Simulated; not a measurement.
## ZrC (Fm-3m): electron–phonon coupling and resistivity

The plan: relax ZrC (Fm-3m), check its phonons, and, if the lattice is stable, compute its Eliashberg function and ρ(T).

Method: DFT PBE, scalar-relativistic, plane waves, PAW; PAW set soft_1.

## (1) Starting point

It takes space group Fm-3m (No. 225, cubic). The conventional cell has a = 4.730 Å, b = 4.730 Å, c = 4.730 Å, α = 90.00°, β = 90.00°, γ = 90.00°. Nearest to Zr lie 6 C at 2.37 Å. Nearest to C lie 6 Zr at 2.37 Å. Farther neighbours are not listed.

Structure file:

```cif
data_structure
_symmetry_space_group_name_H-M 'P 1'
_symmetry_Int_Tables_number 1
_cell_length_a 3.3446
_cell_length_b 3.3446
_cell_length_c 3.3446
_cell_angle_alpha 60.000
_cell_angle_beta 60.000
_cell_angle_gamma 60.000
_cell_volume 26.46
loop_
_atom_site_label
_atom_site_type_symbol
_atom_site_fract_x
_atom_site_fract_y
_atom_site_fract_z
_atom_site_occupancy
Zr1 Zr 0.50000 0.50000 0.50000 1
C2 C 0.00000 0.00000 0.00000 1
```

## (2) Relaxing cell and atoms

The structure is brought to rest under this functional.

Contents of input.yaml:

```yaml
crystal:
  lattice:
    - [0.0, 2.365, 2.365]
    - [2.365, 0.0, 2.365]
    - [2.365, 2.365, 0.0]
  atoms:
    - { symbol: Zr, position: [0.5, 0.5, 0.5] }
    - { symbol: C, position: [0.0, 0.0, 0.0] }
kpoints:
  mp_grid: { grid: [10, 10, 10] }
hamiltonian:
  xc: pbe
  pseudopotentials: { kind: paw, paw: { folder: soft_1 } }
scf:
  occupations: { method: gaussian, width: 0.1 }
output:
  forces: true
  stress: true
  eigenvalues: true
relax:
  adjacent_minimum: "off"
  f_tol: 0.005
  max_steps: 80
  cell: { stress_tol: 0.05 }
```

Run with:

```sh
$ dft run input.yaml --threads 8 --pin off --max-ram 20480MiB --backend cpu --events-out ev --progress --plain --runs-dir out
```

Numbers of over 12 decimals in the logs are rounded to 6 here.

Output:

```text
Engine: dft, aarch64-unknown-linux-gnu
Pseudopotentials: kind: paw
Pseudopotential: Zr, paw, valence charge 12, recommended cutoff 420 eV (normal), soft_1/Zr.paw
Pseudopotential: C, paw, valence charge 4, recommended cutoff 420 eV (normal), soft_1/C.paw
Functional definition: PBE
  parameter kappa = 0.804
  parameter beta = 0.066725
  exchange = pbe_x(kappa = kappa, mu = beta*pi^2/3)
  correlation = pbe_c(beta = beta)
Crystal: 2 atoms, lattice volume = 26.456 Å³
Basis set: ecut = 420 eV, 531 PW (Γ), exchange–correlation on 48×48×48 points (8 copies of the dense FFT grid, shifted against one another)
Bands: 12, of which v1, the nominal top of the filled ones, is band 8 counted from 1 (7 counted from 0)
Symmetry: 48 space group operations
Space group: Fm-3m (ITA 225), of the structure as read, at distance tolerance 3.0e-5 Å
k-points: 47 of 1000
Non-local potential: Zr, projectors of the file, l = 0: 3, l = 1: 2, l = 2: 2, l = 3: 1
Non-local potential: C, projectors of the file, l = 0: 2, l = 1: 2, l = 2: 1
PAW form: soft (Blöchl's): semilocal exchange-correlation on the pseudo side does not see the compensation charge
PAW one-centre angular grid: Zr, 590 points (default); XC on 64 Gauss nodes
PAW one-centre angular grid: C, 110 points (default); XC on 64 Gauss nodes
Initial density: superposition of atomic densities (chi_scale 0.1, normalization cell, long waves kept (reshape's long-wave potential 0.00 eV rms))
Initial wavefunctions: pseudopotential atomic-orbital guess
Functional: x = pbe(κ = 0.804, μ = 0.219515), c = pbe(β = 0.066725)
SCF iter   1: F=—  HF=-4437.143291 eV  |F-HF|=—  |Δ(HF+E_count)|=         —  Δρ=8.50e-2  dr2=3.01e0  ethr=3.10e-3  ⟨swp⟩=5.0  Hψ=2846  notcnv=0
preconditioner: auto → none  [insulator: Δε(μ)=0.140 eV  Ē_g=18.071 eV  σ=0.100 eV  W_gap=0.68  n_scr=8 (ndim 8)  ℏωp=27.0 eV  f_vac=0.000  D(μ)=0.15/eV (n_scr^D=0)  ε∞_Penn≈3.2]
SCF iter   2: F=—  HF=-4436.585650 eV  |F-HF|=—  |Δ(HF+E_count)|=   5.58e-1  Δρ=3.06e-2  dr2=3.73e-1  ethr=3.10e-3  ⟨swp⟩=2.2  Hψ=1227  notcnv=0  defer=1
SCF iter   3: F=—  HF=-4436.515254 eV  |F-HF|=—  |Δ(HF+E_count)|=   7.04e-2  Δρ=4.42e-3  dr2=2.67e-3  ethr=2.33e-3  ⟨swp⟩=2.2  Hψ=915  notcnv=0  defer=1
SCF iter   4: F=—  HF=-4436.516060 eV  |F-HF|=—  |Δ(HF+E_count)|=   8.06e-4  Δρ=7.08e-4  dr2=6.73e-5  ethr=1.67e-5  ⟨swp⟩=2.5  Hψ=948  notcnv=0  defer=1
SCF iter   5: F=—  HF=-4436.516112 eV  |F-HF|=—  |Δ(HF+E_count)|=   5.21e-5  Δρ=9.86e-5  dr2=8.70e-7  ethr=4.21e-7  ⟨swp⟩=2.7  Hψ=918  notcnv=0  defer=1
SCF iter   6: F=-4436.516113 eV  HF=-4436.516113 eV  |F-HF|=1.41e-10  |Δ(HF+E_count)|=   1.33e-6  Δρ=4.87e-6  dr2=3.41e-9  ethr=6.25e-10  ⟨swp⟩=5.7  Hψ=2717  notcnv=0
SCF 1 converged in 6 iterations: F = -4436.516113 eV  dr2 = 3.41e-9
  greatest PAW one-centre occupation: 0.997 electrons in one spin orbital (limit 2), on the Zr atom at site 0 (counted from 0), in its partial waves of l = 0
relax step   1: F+E_penalty+E_count = -4436.51611314 eV  Δ(F+E_penalty+E_count) = +0.000e0 eV  max|allowed force component| = 1.640e-29 eV/Å  Δτ_max = 0.0000 Å  P = -2.859 GPa  Ω = 26.456 Å³  (6 SCF iters, dr2 threshold 1.00e-7 eV, accepted)
Crystal: 2 atoms, lattice volume = 25.788 Å³
Initial density: handed on by an earlier stage of this run
Initial wavefunctions: those handed on with the density
iter 1 solved again at ethr=2.74e-5 eV; its pass at ethr=3.10e-3 eV (dr2=4.39e-3 eV) is discarded
SCF iter   1: F=—  HF=-4436.517896 eV  |F-HF|=—  |Δ(HF+E_count)|=         —  Δρ=3.61e-3  dr2=4.47e-3  ethr=2.74e-5  ⟨swp⟩=1.0  Hψ=3980  notcnv=0
preconditioner: auto → none  [insulator: Δε(μ)=0.134 eV  Ē_g=18.038 eV  σ=0.100 eV  W_gap=0.64  n_scr=8 (ndim 8)  ℏωp=27.4 eV  f_vac=0.000  D(μ)=0.27/eV (n_scr^D=0)  ε∞_Penn≈3.3]
SCF iter   2: F=—  HF=-4436.516955 eV  |F-HF|=—  |Δ(HF+E_count)|=   9.40e-4  Δρ=1.03e-3  dr2=3.97e-4  ethr=2.74e-5  ⟨swp⟩=2.1  Hψ=666  notcnv=0
SCF iter   3: F=—  HF=-4436.516870 eV  |F-HF|=—  |Δ(HF+E_count)|=   8.52e-5  Δρ=1.39e-4  dr2=4.47e-6  ethr=2.48e-6  ⟨swp⟩=2.0  Hψ=694  notcnv=0
SCF iter   4: F=—  HF=-4436.516873 eV  |F-HF|=—  |Δ(HF+E_count)|=   2.66e-6  Δρ=2.36e-5  dr2=6.66e-8  ethr=2.79e-8  ⟨swp⟩=2.8  Hψ=935  notcnv=0
iter 5 did not close the SCF: its close was put off for the readings that it lacked (scf_convergence_deferred on its scf_iter line)
SCF iter   5: F=-4436.516873 eV  HF=-4436.516873 eV  |F-HF|=2.50e-10  |Δ(HF+E_count)|=   6.34e-8  Δρ=1.54e-6  dr2=2.06e-10  ethr=4.16e-10  ⟨swp⟩=2.6  Hψ=949  notcnv=0
SCF iter   6: F=-4436.516873 eV  HF=-4436.516873 eV  |F-HF|=4.55e-12  |Δ(HF+E_count)|=  2.72e-10  Δρ=1.55e-7  dr2=7.43e-12  ethr=1.29e-12  ⟨swp⟩=1.1  Hψ=1551  notcnv=0
SCF 2 converged in 6 iterations: F = -4436.516873 eV  dr2 = 7.43e-12
relax step   2: F+E_penalty+E_count = -4436.51687294 eV  Δ(F+E_penalty+E_count) = -7.598e-4 eV  max|allowed force component| = 7.067e-30 eV/Å  Δτ_max = 0.0000 Å  P = +2.832 GPa  Ω = 25.788 Å³  energy of the carried Pulay correction = +4.504e-4 eV  (6 SCF iters, dr2 threshold 2.00e-7 eV, accepted)
Crystal: 2 atoms, lattice volume = 26.116 Å³
iter 1 solved again at ethr=8.27e-6 eV; its pass at ethr=3.10e-3 eV (dr2=1.32e-3 eV) is discarded
SCF iter   1: F=—  HF=-4436.519723 eV  |F-HF|=—  |Δ(HF+E_count)|=         —  Δρ=1.80e-3  dr2=1.14e-3  ethr=8.27e-6  ⟨swp⟩=1.0  Hψ=3571  notcnv=0
preconditioner: auto → none  [insulator: Δε(μ)=0.128 eV  Ē_g=17.972 eV  σ=0.100 eV  W_gap=0.62  n_scr=8 (ndim 8)  ℏωp=27.2 eV  f_vac=0.000  D(μ)=0.28/eV (n_scr^D=0)  ε∞_Penn≈3.3]
SCF iter   2: F=—  HF=-4436.519484 eV  |F-HF|=—  |Δ(HF+E_count)|=   2.40e-4  Δρ=5.12e-4  dr2=1.00e-4  ethr=7.11e-6  ⟨swp⟩=2.1  Hψ=670  notcnv=0
SCF iter   3: F=—  HF=-4436.519464 eV  |F-HF|=—  |Δ(HF+E_count)|=   1.93e-5  Δρ=6.77e-5  dr2=1.02e-6  ethr=6.26e-7  ⟨swp⟩=2.0  Hψ=689  notcnv=0
iter 4 did not close the SCF: its close was put off for the readings that it lacked (scf_convergence_deferred on its scf_iter line)
SCF iter   4: F=-4436.519465 eV  HF=-4436.519464 eV  |F-HF|=1.56e-8  |Δ(HF+E_count)|=   1.89e-7  Δρ=1.25e-5  dr2=1.93e-8  ethr=6.41e-9  ⟨swp⟩=2.8  Hψ=920  notcnv=0
iter 5 did not close the SCF: its close was put off for the readings that it lacked (scf_convergence_deferred on its scf_iter line)
SCF iter   5: F=-4436.519465 eV  HF=-4436.519465 eV  |F-HF|=1.46e-11  |Δ(HF+E_count)|=   1.76e-8  Δρ=9.21e-7  dr2=1.09e-10  ethr=1.21e-10  ⟨swp⟩=2.3  Hψ=942  notcnv=0
SCF iter   6: F=-4436.519465 eV  HF=-4436.519465 eV  |F-HF|=3.64e-12  |Δ(HF+E_count)|=  5.64e-11  Δρ=1.62e-7  dr2=8.19e-12  ethr=1.00e-12  ⟨swp⟩=1.0  Hψ=1664  notcnv=0
SCF 3 converged in 6 iterations: F = -4436.519465 eV  dr2 = 8.19e-12
relax step   3: F+E_penalty+E_count = -4436.51946451 eV  Δ(F+E_penalty+E_count) = -2.592e-3 eV  max|allowed force component| = 7.921e-30 eV/Å  Δτ_max = 0.0000 Å  P = -0.055 GPa  Ω = 26.116 Å³  energy of the carried Pulay correction = +2.277e-4 eV  (6 SCF iters, dr2 threshold 2.00e-7 eV, accepted)
[...]
relax step   4: F+E_penalty+E_count = -4436.51946985 eV  Δ(F+E_penalty+E_count) = -5.338e-6 eV  max|allowed force component| = 4.128e-29 eV/Å  Δτ_max = 0.0000 Å  P = -0.001 GPa  Ω = 26.110 Å³  energy of the carried Pulay correction = +2.319e-4 eV  (7 SCF iters, dr2 threshold 7.47e-9 eV, accepted)
Initial wavefunctions: pseudopotential atomic-orbital guess (no wavefunctions were taken with the density)
iter 1 solved again at ethr=6.71e-8 eV; its pass at ethr=3.10e-3 eV (dr2=1.07e-5 eV) is discarded
SCF iter   1: F=—  HF=-4436.519263 eV  |F-HF|=—  |Δ(HF+E_count)|=         —  Δρ=2.48e-5  dr2=2.59e-8  ethr=6.71e-8  ⟨swp⟩=3.3  Hψ=4555  notcnv=0
SCF iter   2: F=—  HF=-4436.519265 eV  |F-HF|=—  |Δ(HF+E_count)|=   2.27e-6  Δρ=1.22e-5  dr2=4.07e-9  ethr=1.62e-10  ⟨swp⟩=2.0  Hψ=905  notcnv=0
SCF iter   3: F=—  HF=-4436.519265 eV  |F-HF|=—  |Δ(HF+E_count)|=   2.34e-8  Δρ=2.16e-6  dr2=1.31e-10  ethr=2.54e-11  ⟨swp⟩=2.0  Hψ=753  notcnv=0
iter 4 did not close the SCF: its close was put off for the readings that it lacked (scf_convergence_deferred on its scf_iter line)
SCF iter   4: F=-4436.519265 eV  HF=-4436.519265 eV  |F-HF|=1.82e-12  |Δ(HF+E_count)|=  7.88e-10  Δρ=1.08e-7  dr2=1.52e-12  ethr=1.00e-12  ⟨swp⟩=2.0  Hψ=757  notcnv=0
iter 5 did not close the SCF: its close was put off for the readings that it lacked (scf_convergence_deferred on its scf_iter line)
SCF iter   5: F=-4436.519265 eV  HF=-4436.519265 eV  |F-HF|=0.00e0  |Δ(HF+E_count)|=    0.00e0  Δρ=1.91e-8  dr2=7.79e-14  ethr=1.00e-12  ⟨swp⟩=1.0  Hψ=564  notcnv=0
iter 6 did not close the SCF: its close was put off for the readings that it lacked (scf_convergence_deferred on its scf_iter line)
SCF iter   6: F=-4436.519265 eV  HF=-4436.519265 eV  |F-HF|=9.09e-13  |Δ(HF+E_count)|=  9.09e-13  Δρ=3.52e-9  dr2=3.32e-15  ethr=1.00e-12  ⟨swp⟩=1.0  Hψ=564  notcnv=0
iter 7 did not close the SCF: its close was put off for the readings that it lacked (scf_convergence_deferred on its scf_iter line)
SCF iter   7: F=-4436.519265 eV  HF=-4436.519265 eV  |F-HF|=1.82e-12  |Δ(HF+E_count)|=  9.09e-13  Δρ=2.45e-9  dr2=1.89e-15  ethr=1.00e-12  ⟨swp⟩=1.0  Hψ=564  notcnv=0
SCF iter   8: F=-4436.519265 eV  HF=-4436.519265 eV  |F-HF|=9.09e-13  |Δ(HF+E_count)|=  9.09e-13  Δρ=6.19e-10  dr2=1.23e-16  ethr=1.00e-12  ⟨swp⟩=2.0  Hψ=1588  notcnv=0
SCF 5 converged in 8 iterations: F = -4436.519265 eV  dr2 = 1.23e-16
relax step   5: F+E_penalty+E_count = -4436.51926514 eV  Δ(F+E_penalty+E_count) = +2.047e-4 eV  max|allowed force component| = 3.524e-29 eV/Å  Δτ_max = 0.0000 Å  P = -0.013 GPa  Ω = 26.110 Å³  stress off target by 1.31e-2 GPa  SCF on the basis re-selected at this cell (its energy is not comparable with the rows above)  (8 SCF iters)
basis re-selected at this cell: Δ(F+E_penalty+E_count) = +2.047e-4 eV, ΔP = -0.012 GPa vs the last step (what re-selecting the basis moved, of the pressure what is left beyond the Pulay correction that the steps carried, after the strain that the cell walked since its last selection, with what the two solves' SCF thresholds leave and, on support functions, any second-order correction that the steps lacked; it is no m [...]
SCF converged after 8 iterations
Free energy (F): -4436.519265 eV
Harris-Foulkes:  -4436.519265 eV  (|F-HF|=9.09e-13)
Internal energy: -4436.517889 eV  (E = F + TS)
E sigma→0 (E₀):  -4436.518577 eV
Entropy (-TS):   -0.001376 eV (-0.688 meV/atom)
Fermi energy:    14.755929 eV
--- Per-component energies (eV) ---
  E_band       = -50.742219
  E_kinetic    = 402.054447
  E_local      = -569.384279  (includes V_loc(G=0)·N_el)
  E_nonlocal   = 96.646314
  E_hartree    = 181.865732
  E_xc         = -203.118890
  E_vxc        = -242.656098  (∫ρ·V_xc dr)
  E_paw        = -3063.102296  (= ΣΔE_a)
  E_vpaw       = -101.134057  (= ΣTr[D̂ρ^β])
  E_aug_tail   = -0.000010  (compensation charges beyond the density's cutoff)
  E_ewald      = -1281.478907
  E_smearing   = -0.001376  (= −TS)
  E_closure    = 0.000000  (closes the sum)
  Σ components = -4436.519265   (vs F -4436.519265, Δ=0.00e0)
--- Forces (eV/Å), atoms counted from 1 ---
  atom   1  Zr    -0.00000000     0.00000000     0.00000000
  atom   2  C      0.00000000    -0.00000000     0.00000000
  max |Σ_I F_I| component: 6.42e-29 eV/Å
--- Stress (GPa, compression-positive) ---
       -0.013110      -0.000000      -0.000000
       -0.000000      -0.013110      -0.000000
       -0.000000      -0.000000      -0.013110
  P = ⅓ Tr σ = -0.0131 GPa (-0.131 kbar)
--- Band table (eV; the first three rows and the last of 47) ---
  k-point 0: bands = [... 4 lower, 3.4559, 15.6802, 15.6802, 15.6802, 15.8386, 15.8386, 15.8386, 17.5433]
  k-point 1: bands = [... 4 lower, 3.6794, 14.3830, 14.6760, 14.6760, 16.2080, 16.2080, 16.6429, 18.6424]
  k-point 2: bands = [... 4 lower, 4.2942, 12.7966, 13.4925, 13.4925, 16.8549, 16.8549, 17.2097, 20.5051]
  k-point 46: bands = [... 4 lower, 5.2314, 12.3305, 12.4350, 12.4389, 17.1485, 18.8343, 20.3767, 21.3137]
--- Relaxed structure (4 steps of the walk, 4 accepted, 1 SCFs on fresh bases) ---
  F+E_penalty+E_count = -4436.51926514 eV   max|allowed force component| = 3.524e-29 eV/Å   (the final SCF, on the basis selected at the relaxed cell)
  cell:  # Å, volume = 26.1097 Å³
    - [0, 2.354637, 2.354637]
    - [2.354637, 0, 2.354637]
    - [2.354637, 2.354637, 0]
  atoms:
    - { symbol: Zr, position: [0.500000, 0.500000, 0.500000] }
    - { symbol: C, position: [0, 0, 0] }
```

The job ended after 1.4 s (8 threads of Arm Neoverse V1, shared host; peak memory 0.26 GiB).

Step by step:

```
step  energy less that of the first step (eV)  largest force component (eV/Å)  pressure (GPa)  volume (Å³)
   1                                   0.0000                          0.0000           -2.86        26.46
   2                                  -0.0008                          0.0000            2.83        25.79
   3                                  -0.0034                          0.0000           -0.05        26.12
   4                                  -0.0034                          0.0000            0.00        26.11
  5*                                  -0.0032                          0.0000           -0.01        26.11
```

Relaxation steps marked * repeat the geometry before them on a plane-wave basis chosen anew for their cell, so energy and pressure can jump there.

The run keeps the 48 symmetry operations that it works with, so distortions that break them were not tested.

```
conventional cell, symmetrised  before  after  change
                         a (Å)   4.730  4.709  -0.4 %
                         b (Å)   4.730  4.709  -0.4 %
                         c (Å)   4.730  4.709  -0.4 %
              volume (Å³/atom)   13.23  13.05  -1.3 %
```

The relaxed structure:

```xyz
2
Lattice="0.0000 2.3546 2.3546 2.3546 0.0000 2.3546 2.3546 2.3546 0.0000" Properties=species:S:1:pos:R:3 pbc="T T T"
Zr    2.3546    2.3546    2.3546
C     0.0000    0.0000    0.0000
```

Numbers from this step:

| Item | Value |
| --- | --- |
| pressure | -0.01311 GPa |
| volume per atom | 13.05 Å³/atom |
| metallic on mesh | yes |
| gap on the k-mesh | 0 eV |

The largest force is now zero by symmetry and the largest stress component 0.013 GPa, small enough for phonons.

(Part 1 of 3 ends here.)

[Logs are printed without paths, hosts, clocks, repeated set-up lines and the standing remarks that a program may print on its own settings, such as how far it seeks lower states.]

[Hosts, paths, dates, database ids (printed as entryN), source tags and the programs' standing remarks are cut or masked in the printed files.]
